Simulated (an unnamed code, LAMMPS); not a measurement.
# Structural relaxation of a frame of liquid Al9Ni from 1795 K (100 atoms), part 2 of 3

How does a frame of liquid Al9Ni from 1795 K (100 atoms) relax, and what do bonds and levels look like afterwards?

unnamed code; Kohn-Sham DFT, PBE, PAW (set soft_2), plane waves.

The cell: 90 Al and 10 Ni. The network of bonds at the start is that of the classical potential that made the cell.

So far. Step 3 (Single point at the start): The r.m.s. force component of 1.0 eV/Å sets the starting point.

### Step 4. Relaxation

With the cell held, the atoms are moved downhill towards a nearby minimum.

The input, input.yaml:

```yaml
crystal:
  lattice:
    - [12.3626, 0.0, 0.0]
    - [0.0, 12.3626, 0.0]
    - [0.0, 0.0, 12.3626]
  atoms:
    [... the 100 atom lines of step 3 ...]
magnetization:
  spin_polarized: true
kpoints:
  mp_grid: { grid: [2, 2, 2] }
hamiltonian:
  xc: pbe
scf:
  occupations: { method: cold, width: 0.15 }
  lower_state_search: "off"
output:
  forces: true
relax:
  f_tol: 0.05
  max_steps: 64
```

Launch:

```
> dft run input.yaml --threads 16 --pin off --max-ram 31232MiB --backend cpu --events-out ev --progress --plain --runs-dir out
```

Numbers of over 12 decimals in the logs are rounded to 6 here.

What it wrote:

```text
[...]
Crystal: 100 atoms, lattice volume = 1889.424 Å³
Basis set: ecut = 420 eV, 37073 PW (Γ), exchange–correlation on 180×180×180 points (8 copies of the dense FFT grid, shifted against one another)
Bands: 328, of which v1, the nominal top of the filled ones, is band 225 counted from 1 (224 counted from 0)
Symmetry: 1 space group operations
[...]
k-points: 8
[...]
Starting moments: Σ|m| = 6 μB on 10 of 100 sites
[...]
SCF iter   1: F=—  HF=-106768.404842 eV  |F-HF|=—  |Δ(HF+E_count)|=         —  Δρ=5.96e-2 (↑2.75e-2 ↓5.96e-2)  dr2=2.36e2  dr2_m=5.07e0  M=0.639 μB ∫|m|=0.960 μB  β_m=0.30  ethr=3.10e-3  ⟨swp⟩=8.3  Hψ=27153  notcnv=0
[...]
SCF iter  26: F=-106741.871809 eV  HF=-106741.871810 eV  |F-HF|=1.06e-6  |Δ(HF+E_count)|=   8.65e-7  S|Δr|=    0.00e0  Δρ=5.76e-6 (↑5.16e-6 ↓5.76e-6)  dr2=1.21e-6  dr2_m=2.40e-7  M=-0.000 μB ∫|m|=0.002 μB  ethr=4.20e-9  ⟨swp⟩=1.0  Hψ=9373  notcnv=0
[...]
SCF 1 converged in 26 iterations: F = -106741.871809 eV  dr2 = 1.21e-6
[...]
relax step   1: F+E_penalty+E_count = -106741.87180942 eV  Δ(F+E_penalty+E_count) = +0.000e0 eV  max|allowed force component| = 4.298e0 eV/Å  Δτ_max = 0.0000 Å  (26 SCF iters, dr2 threshold 6.25e-5 eV, accepted)
[... from here on, the SCF cycles and remarks between the steps are left out ...]
relax step   2: F+E_penalty+E_count = -106752.71854503 eV  Δ(F+E_penalty+E_count) = -1.085e1 eV  max|allowed force component| = 1.661e0 eV/Å  Δτ_max = 0.1944 Å  (12 SCF iters, dr2 threshold 1.00e-4 eV, accepted)
relax step   3: F+E_penalty+E_count = -106757.75278487 eV  Δ(F+E_penalty+E_count) = -5.034e0 eV  max|allowed force component| = 9.607e-1 eV/Å  Δτ_max = 0.1949 Å  (12 SCF iters, dr2 threshold 1.00e-4 eV, accepted)
relax step   4: F+E_penalty+E_count = -106760.03504047 eV  Δ(F+E_penalty+E_count) = -2.282e0 eV  max|allowed force component| = 6.514e-1 eV/Å  Δτ_max = 0.1949 Å  (12 SCF iters, dr2 threshold 1.00e-4 eV, accepted)
relax step   5: F+E_penalty+E_count = -106761.58999593 eV  Δ(F+E_penalty+E_count) = -1.555e0 eV  max|allowed force component| = 5.197e-1 eV/Å  Δτ_max = 0.1951 Å  (12 SCF iters, dr2 threshold 1.00e-4 eV, accepted)
relax step   6: F+E_penalty+E_count = -106762.83606656 eV  Δ(F+E_penalty+E_count) = -1.246e0 eV  max|allowed force component| = 3.564e-1 eV/Å  Δτ_max = 0.1952 Å  (12 SCF iters, dr2 threshold 1.00e-4 eV, accepted)
relax step   7: F+E_penalty+E_count = -106764.00269355 eV  Δ(F+E_penalty+E_count) = -1.167e0 eV  max|allowed force component| = 3.611e-1 eV/Å  Δτ_max = 0.1951 Å  (12 SCF iters, dr2 threshold 5.98e-5 eV, accepted)
relax step   8: F+E_penalty+E_count = -106764.74491295 eV  Δ(F+E_penalty+E_count) = -7.422e-1 eV  max|allowed force component| = 2.791e-1 eV/Å  Δτ_max = 0.1955 Å  (12 SCF iters, dr2 threshold 6.13e-5 eV, accepted)
relax step   9: F+E_penalty+E_count = -106765.34411820 eV  Δ(F+E_penalty+E_count) = -5.992e-1 eV  max|allowed force component| = 2.512e-1 eV/Å  Δτ_max = 0.2000 Å  (13 SCF iters, dr2 threshold 4.65e-5 eV, accepted)
relax step  10: F+E_penalty+E_count = -106765.82369954 eV  Δ(F+E_penalty+E_count) = -4.796e-1 eV  max|allowed force component| = 1.657e-1 eV/Å  Δτ_max = 0.1914 Å  (12 SCF iters, dr2 threshold 3.77e-5 eV, accepted)
relax step  11: F+E_penalty+E_count = -106766.22209618 eV  Δ(F+E_penalty+E_count) = -3.984e-1 eV  max|allowed force component| = 1.462e-1 eV/Å  Δτ_max = 0.1951 Å  (13 SCF iters, dr2 threshold 1.19e-5 eV, accepted)
relax step  12: F+E_penalty+E_count = -106766.64735297 eV  Δ(F+E_penalty+E_count) = -4.253e-1 eV  max|allowed force component| = 1.750e-1 eV/Å  Δτ_max = 0.1952 Å  (17 SCF iters, dr2 threshold 9.30e-6 eV, accepted)
relax step  13: F+E_penalty+E_count = -106766.99063592 eV  Δ(F+E_penalty+E_count) = -3.433e-1 eV  max|allowed force component| = 1.363e-1 eV/Å  Δτ_max = 0.1951 Å  (13 SCF iters, dr2 threshold 2.39e-5 eV, accepted)
relax step  14: F+E_penalty+E_count = -106767.30898289 eV  Δ(F+E_penalty+E_count) = -3.183e-1 eV  max|allowed force component| = 1.282e-1 eV/Å  Δτ_max = 0.1900 Å  (13 SCF iters, dr2 threshold 1.13e-5 eV, accepted)
relax step  15: F+E_penalty+E_count = -106767.58962571 eV  Δ(F+E_penalty+E_count) = -2.806e-1 eV  max|allowed force component| = 1.808e-1 eV/Å  Δτ_max = 0.1948 Å  (12 SCF iters, dr2 threshold 9.98e-6 eV, accepted)
relax step  16: F+E_penalty+E_count = -106767.81107039 eV  Δ(F+E_penalty+E_count) = -2.214e-1 eV  max|allowed force component| = 2.417e-1 eV/Å  Δτ_max = 0.1951 Å  (10 SCF iters, dr2 threshold 2.89e-5 eV, accepted)
relax step  17: F+E_penalty+E_count = -106768.01409700 eV  Δ(F+E_penalty+E_count) = -2.030e-1 eV  max|allowed force component| = 2.481e-1 eV/Å  Δτ_max = 0.1951 Å  (10 SCF iters, dr2 threshold 5.84e-5 eV, accepted)
relax step  18: F+E_penalty+E_count = -106768.25604044 eV  Δ(F+E_penalty+E_count) = -2.419e-1 eV  max|allowed force component| = 2.395e-1 eV/Å  Δτ_max = 0.1954 Å  (10 SCF iters, dr2 threshold 6.16e-5 eV, accepted)
[...]
relax step  29: F+E_penalty+E_count = -106770.61367158 eV  Δ(F+E_penalty+E_count) = -1.096e-1 eV  max|allowed force component| = 8.226e-2 eV/Å  Δτ_max = 0.1946 Å  (20 SCF iters, accepted)
relax step  30: F+E_penalty+E_count = -106770.75803254 eV  Δ(F+E_penalty+E_count) = -1.444e-1 eV  max|allowed force component| = 1.546e-1 eV/Å  Δτ_max = 0.2000 Å  (18 SCF iters, accepted)
[...]
relax step  34: F+E_penalty+E_count = -106771.11778509 eV  Δ(F+E_penalty+E_count) = -4.861e-7 eV  max|allowed force component| = 4.862e-2 eV/Å  Δτ_max = 0.0000 Å  (6 SCF iters, accepted)
relax step  35: F+E_penalty+E_count = -106771.11703787 eV  Δ(F+E_penalty+E_count) = +7.472e-4 eV  max|allowed force component| = 3.517e-1 eV/Å  Δτ_max = 0.1893 Å  (20 SCF iters, rejected (line search))
relax step  36: F+E_penalty+E_count = -106771.15497286 eV  Δ(F+E_penalty+E_count) = -3.719e-2 eV  max|allowed force component| = 4.602e-2 eV/Å  Δτ_max = 0.0916 Å  (18 SCF iters, accepted)
relax step  37: F+E_penalty+E_count = -106771.16971873 eV  Δ(F+E_penalty+E_count) = -1.475e-2 eV  max|allowed force component| = 5.355e-2 eV/Å  Δτ_max = 0.0969 Å  (15 SCF iters, accepted)
[...]
relax step  39: F+E_penalty+E_count = -106771.21038220 eV  Δ(F+E_penalty+E_count) = -2.672e-2 eV  max|allowed force component| = 6.026e-2 eV/Å  Δτ_max = 0.1947 Å  (10 SCF iters, dr2 threshold 5.18e-6 eV, accepted)
relax step  40: F+E_penalty+E_count = -106771.24714017 eV  Δ(F+E_penalty+E_count) = -3.676e-2 eV  max|allowed force component| = 6.683e-2 eV/Å  Δτ_max = 0.1944 Å  (11 SCF iters, dr2 threshold 2.55e-6 eV, accepted)
relax step  41: F+E_penalty+E_count = -106771.28952971 eV  Δ(F+E_penalty+E_count) = -4.239e-2 eV  max|allowed force component| = 4.231e-2 eV/Å  Δτ_max = 0.1926 Å  (13 SCF iters, dr2 threshold 3.13e-6 eV, accepted)
relax step  42: F+E_penalty+E_count = -106771.28952977 eV  Δ(F+E_penalty+E_count) = -6.161e-8 eV  max|allowed force component| = 4.231e-2 eV/Å  Δτ_max = 0.0000 Å  (4 SCF iters, accepted)
relax step  43: F+E_penalty+E_count = -106771.33250296 eV  Δ(F+E_penalty+E_count) = -4.297e-2 eV  max|allowed force component| = 6.000e-2 eV/Å  Δτ_max = 0.1966 Å  (17 SCF iters, accepted)
relax step  44: F+E_penalty+E_count = -106771.36825877 eV  Δ(F+E_penalty+E_count) = -3.576e-2 eV  max|allowed force component| = 1.240e-1 eV/Å  Δτ_max = 0.1903 Å  (13 SCF iters, dr2 threshold 3.60e-6 eV, accepted)
relax step  45: F+E_penalty+E_count = -106771.42535945 eV  Δ(F+E_penalty+E_count) = -5.710e-2 eV  max|allowed force component| = 1.621e-1 eV/Å  Δτ_max = 0.1951 Å  (12 SCF iters, dr2 threshold 1.54e-5 eV, accepted)
relax step  46: F+E_penalty+E_count = -106771.50614060 eV  Δ(F+E_penalty+E_count) = -8.078e-2 eV  max|allowed force component| = 1.048e-1 eV/Å  Δτ_max = 0.1911 Å  (10 SCF iters, dr2 threshold 2.63e-5 eV, accepted)
relax step  47: F+E_penalty+E_count = -106771.56545368 eV  Δ(F+E_penalty+E_count) = -5.931e-2 eV  max|allowed force component| = 8.594e-2 eV/Å  Δτ_max = 0.1946 Å  (12 SCF iters, dr2 threshold 4.60e-6 eV, accepted)
relax step  48: F+E_penalty+E_count = -106771.63312318 eV  Δ(F+E_penalty+E_count) = -6.767e-2 eV  max|allowed force component| = 5.197e-2 eV/Å  Δτ_max = 0.2000 Å  (13 SCF iters, dr2 threshold 3.09e-6 eV, accepted)
relax step  49: F+E_penalty+E_count = -106771.65122924 eV  Δ(F+E_penalty+E_count) = -1.811e-2 eV  max|allowed force component| = 5.855e-2 eV/Å  Δτ_max = 0.1757 Å  (17 SCF iters, accepted)
relax step  50: F+E_penalty+E_count = -106771.64270396 eV  Δ(F+E_penalty+E_count) = +8.525e-3 eV  max|allowed force component| = 1.013e-1 eV/Å  Δτ_max = 0.2000 Å  (19 SCF iters, rejected (line search))
relax step  51: F+E_penalty+E_count = -106771.67778805 eV  Δ(F+E_penalty+E_count) = -2.656e-2 eV  max|allowed force component| = 2.593e-2 eV/Å  Δτ_max = 0.1000 Å  (16 SCF iters, accepted)
SCF converged after 16 iterations
Stability not checked: this state was not tested for a lower state beside it, because cold or Methfessel-Paxton smearing, or corrected tetrahedra, fill the levels in a way that the test cannot read (fill_not_monotonic; see scf.lower_state_search)
Magnetization: -0.0000 μB (225.0000 up, 225.0000 down)
Absolute magnetization: 0.0000 μB (∫|ρ↑−ρ↓|, with the PAW one-centre terms)
[...]
Per-site moments (μB) at R_I (Å): [(-3.3531768095884055e-9, 1.133420), (-3.9000278180279406e-10, 1.146542), (4.1644867886981135e-10, 1.126595), (-7.535896580023587e-9, 1.004283), (-9.127635365214451e-10, [...]
Free energy (F): -106771.677788 eV
[...]
Internal energy: -106771.718952 eV  (E = F + TS)
E sigma→0 (E₀):  -106771.691509 eV
Entropy (-TS):   0.041164 eV (0.412 meV/atom)
Fermi energy:    6.677668 eV
[...]
--- Forces (eV/Å), atoms counted from 1 ---
  atom   1  Al     0.00370789    -0.00597742     0.01227423
  atom   2  Al     0.00592876    -0.00072866    -0.00346462
  atom   3  Al    -0.00691348     0.00858147    -0.01413885
  atom   4  Al    -0.00617502    -0.01839464     0.00009905
  atom   5  Al    -0.00556917    -0.00414774    -0.00248702
  atom   6  Al    -0.00554602     0.00711730     0.00353137
  atom   7  Al    -0.00088096    -0.00429388    -0.01387825
  atom   8  Al    -0.01337980     0.00689954    -0.00286528
  atom   9  Al     0.00200209     0.01462095     0.00262723
  atom  10  Al     0.00158579    -0.00281404    -0.00744722
  atom  11  Al    -0.00534091    -0.00016496     0.00323262
  atom  12  Al    -0.00213033    -0.00613502    -0.01007416
  atom  13  Al    -0.00818817    -0.00633335    -0.00415001
  atom  14  Al    -0.00272733     0.00480458     0.00375797
[...]
atom  99  Ni     0.01235208    -0.01234759     0.00451075
  atom 100  Ni    -0.00476595     0.00696195     0.00283317
  max |Σ_I F_I| component: 2.20e-5 eV/Å
--- Relaxed structure (51 steps of the walk, 49 accepted, 0 SCFs on fresh bases) ---
  F+E_penalty+E_count = -106771.67778805 eV   max|allowed force component| = 2.593e-2 eV/Å
  atoms:
    - { symbol: Al, position: [0.261408, 0.771156, 0.016188] }
    - { symbol: Al, position: [0.142409, 0.439571, 0.118314] }
    - { symbol: Al, position: [0.060333, 0.302163, 0.960417] }
    - { symbol: Al, position: [0.993612, 0.253293, 0.593878] }
[...]
- { symbol: Ni, position: [0.598371, 0.621514, 0.245944] }
```

Wall time 63 min (16 threads of Arm Neoverse V2, shared host); peak memory 25 GiB; 16 h of CPU time.

Step by step (22 of 51):

| step | energy less that of the first step (eV) | largest force component (eV/Å) |
| --- | --- | --- |
| 1 | 0.0000 | 4.2976 |
| 3 | -15.8810 | 0.9607 |
| 6 | -20.9643 | 0.3564 |
| 8 | -22.8731 | 0.2791 |
| 11 | -24.3503 | 0.1462 |
| 13 | -25.1188 | 0.1363 |
| 15 | -25.7178 | 0.1808 |
| 18 | -26.3842 | 0.2395 |
| 20 | -26.9383 | 0.1484 |
| 22 | -27.4380 | 0.1259 |
| 25 | -28.1498 | 0.1171 |
| 27 | -28.4975 | 0.1626 |
| 30 | -28.8862 | 0.1546 |
| 32 | -29.1300 | 0.0876 |
| 34 | -29.2460 | 0.0486 |
| 37 | -29.2979 | 0.0536 |
| 39 | -29.3386 | 0.0603 |
| 41 | -29.4177 | 0.0423 |
| 44 | -29.4964 | 0.1240 |
| 46 | -29.6343 | 0.1048 |
| 49 | -29.7794 | 0.0586 |
| 51 | -29.8060 | 0.0259 |

Relaxation steps 35, 50 were tried and not accepted.

The atoms that moved most (Å):

```csv
atom,dx,dy,dz,length
Al64,0.460,-0.605,-2.570,2.681
Al83,1.880,1.658,0.149,2.512
Al52,-0.159,-0.317,2.357,2.384
Al14,-1.955,-0.466,-0.749,2.145
Al34,2.094,0.401,-0.201,2.142
Al38,-1.438,-1.393,-0.533,2.072
Al63,1.439,-1.263,0.277,1.934
Al25,-1.795,-0.358,0.546,1.910
```

The relaxation changed the energy by -298 meV/atom, and atoms moved by 1.2 Å r.m.s., 2.7 Å at most.

### Step 5. Structure statistics after relaxation

Bonds before and after, by the cutoffs listed below:

| pair | bonds before | bonds after | mean before (Å) | mean after (Å) | spread before (Å) | spread after (Å) |
| --- | --- | --- | --- | --- | --- | --- |
| Al-Al | 407 | 431 | 2.973 | 2.966 | 0.342 | 0.205 |
| Al-Ni | 91 | 86 | 2.771 | 2.567 | 0.341 | 0.179 |
| Ni-Ni | 6 | 5 | 2.531 | 2.835 | 0.321 | 0.154 |

Density 2.65 g/cm³, 18.89 Å³ an atom.

Pair distribution functions g(r), in bins of 0.2 Å:

```csv
r (Å),total,Al-Al,Al-Ni,Ni-Ni
2.30,0.08,0.00,0.45,0.00
2.50,1.42,0.00,7.88,0.00
2.70,2.27,2.19,2.39,6.16
2.90,3.67,4.48,0.09,1.70
3.10,1.29,1.56,0.08,1.59
3.30,0.51,0.63,0.00,0.00
3.50,0.33,0.38,0.14,0.00
3.70,0.43,0.47,0.24,0.00
3.90,0.45,0.47,0.21,2.96
4.10,0.70,0.75,0.49,0.86
4.30,0.93,0.78,1.67,0.00
4.50,1.28,1.04,2.38,0.72
4.70,1.49,1.50,1.41,2.02
4.90,1.13,1.11,1.16,1.90
5.10,0.95,0.96,0.93,0.58
5.30,1.05,1.01,1.25,1.07
5.50,1.06,1.14,0.78,0.00
5.70,0.92,1.01,0.54,0.47
5.90,0.93,1.02,0.60,0.00
6.10,0.78,0.82,0.61,1.24
```

Bonds by pair of elements; cutoffs follow the first minimum of g(r), held within bounds set by covalent radii, and pairs that aren't listed don't count as bonded:

| pair A-B | cutoff (Å) | bonds | mean length (Å) | spread (Å) | shortest (Å) | B about A | A about B |
| --- | --- | --- | --- | --- | --- | --- | --- |
| Al-Al | 3.58 | 431 | 2.97 | 0.205 | 2.64 | 9.58 | 9.58 |
| Al-Ni | 3.53 | 86 | 2.57 | 0.179 | 2.33 | 0.956 | 8.6 |
| Ni-Ni | 3.58 | 5 | 2.83 | 0.154 | 2.65 | 1 | 1 |

How many atoms have how many bonded neighbours:

```csv
element,mean,7,8,9,10,11,12,13,14
Al,10.5,1,4,18,17,28,18,3,1
Ni,9.6,0,1,4,3,2,0,0,0
```

Bond length by coordination (bonds to H left out):

| element | coordination | atoms | mean bond length (Å) |
| --- | --- | --- | --- |
| Al | 7 | 1 | 2.81 |
| Al | 8 | 4 | 2.89 |
| Al | 9 | 18 | 2.86 |
| Al | 10 | 17 | 2.93 |
| Al | 11 | 28 | 2.94 |
| Al | 12 | 18 | 2.95 |
| Al | 13 | 3 | 3.01 |
| Al | 14 | 1 | 3.06 |
| Ni | 8 | 1 | 2.52 |
| Ni | 9 | 4 | 2.54 |
| Ni | 10 | 3 | 2.62 |
| Ni | 11 | 2 | 2.68 |

Counting bonds as in the table, 31 % of Al atoms have 11 and 40 % of Ni atoms have 9 bonded neighbours.

[end of part 2 of 3]

[Logs are printed without paths, hosts, clocks, repeated set-up lines and the standing remarks that a program may print on its own settings, such as how far it seeks lower states.]

[Hosts, paths, dates, database ids (printed as entryN), source tags and the programs' standing remarks are cut or masked in the printed files.]
